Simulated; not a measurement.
## PtSe2 (model cell, started as rutile), mode at q = (0, -0.5, 0) of 110.2i cm⁻¹, pattern of space group no. 31: energy from the parent against largest atomic shift, fitted and tested on a withheld row

System: PtSe2 (model cell, started as rutile), mode at q = (0, -0.5, 0) of 110.2i cm⁻¹, pattern of space group no. 31, 4 Pt and 8 Se in the cell. Cell as run: a = 3.963, b = 5.634, c = 11.268 Å, angles 90.0, 90.0, 90.0°, 12 atoms. From the study “PtSe2 (model cell, started as rutile): a soft mode frozen in”.

Method: DFT LDA, scalar-relativistic, plane waves, PAW. Settings shared by all rows: cutoff 420 eV, Methfessel-Paxton occupations, smearing width 0.2 eV. Each path keeps the symmetry of its pattern, so a lower phase may lie along a pattern not tried. The q mesh stands for a supercell only 7.9 Å across, so branches between the solved wavevectors are rough. Spin-orbit coupling is left out, which can matter for the heavy elements here. The starting cell was built on a prototype and not taken from a measurement, so the phase need not exist.

Results; the value marked ? is withheld:

| largest atomic shift (Å) | energy from the parent (meV/atom) |
| --- | --- |
| 0 | 0.0 |
| 0.04 | -2.1 |
| 0.08 | -7.9 |
| 0.14 | -21.6 |
| 0.22 | -42.4 |
| 0.32 | -57.3 |
| 0.45 | ? |
| 0.6 | 67.9 |

Fit the rows given and predict the energy from the parent at largest atomic shift = 0.45 Å.

**Law.** Measured from the parent, where it is zero, the energy is expanded in even powers of the amplitude, as for a mode whose two signs are alike. In symbols, E = c2 u² + c4 u⁴ + c6 u⁶, with energy from the parent in meV/atom.

**Fit.** Least squares on 6 rows gives c2 = -1225.1, c4 = 7532.82 and c6 = -10016.3.

| largest atomic shift (Å) | computed | fit | computed − fit |
| --- | --- | --- | --- |
| 0.04 | -2.1 | -1.94 | -0.16 |
| 0.08 | -7.9 | -7.53 | -0.37 |
| 0.14 | -21.6 | -21.19 | -0.41 |
| 0.22 | -42.4 | -42.78 | 0.38 |
| 0.32 | -57.3 | -57.22 | -0.08 |
| 0.6 | 67.9 | 67.90 | 0.00 |

The quadratic term is negative, so the parent is unstable along this mode; the fit's minimum lies at u = 0.32 Å, 57.2 meV/atom down.

**Prediction.** At largest atomic shift = 0.45 Å the law predicts -22.36 meV/atom. The computed value is -34.0 meV/atom, 11.64 below the prediction (52.0 % of it). The row lies between fitted rows, so this is an interpolation. The miss is 41 times the rms residual of the fit, 0.28.

So the prediction fails: the law follows the fitted rows but not this one.

Measured cost of this study's runs, whether or not they are used above (LDA, PtSe2, cutoff 420 eV), all on 8 threads of Arm Neoverse N1, shared host:

| run | atoms | k-mesh | q-mesh | runs | wall time |
| --- | --- | --- | --- | --- | --- |
| SCF | 6 | 4×4×6 | – | 1 | 3.5 s |
| cell relaxation | 6 | 4×4×6 | – | 1 | 17 s |
| cell relaxation | 6 | 6×6×10 | – | 1 | 36 s |
| cell relaxation | 6 | 6×6×12 | – | 1 | 27 s |
| SCF | 6 | 6×6×12 | – | 1 | 11 s |
| DFPT phonons | 6 | 6×6×12 | – | 1 | 2.5 min |
| DFPT phonons | 6 | 6×6×12 | 2×2×2 | 1 | 14 min |
| SCF | 12 | 10×6×4 | – | 8 | 27 to 71 s each |

[Hosts, paths, dates, database ids (printed as entryN), source tags and the programs' standing remarks are cut or masked in the printed files.]
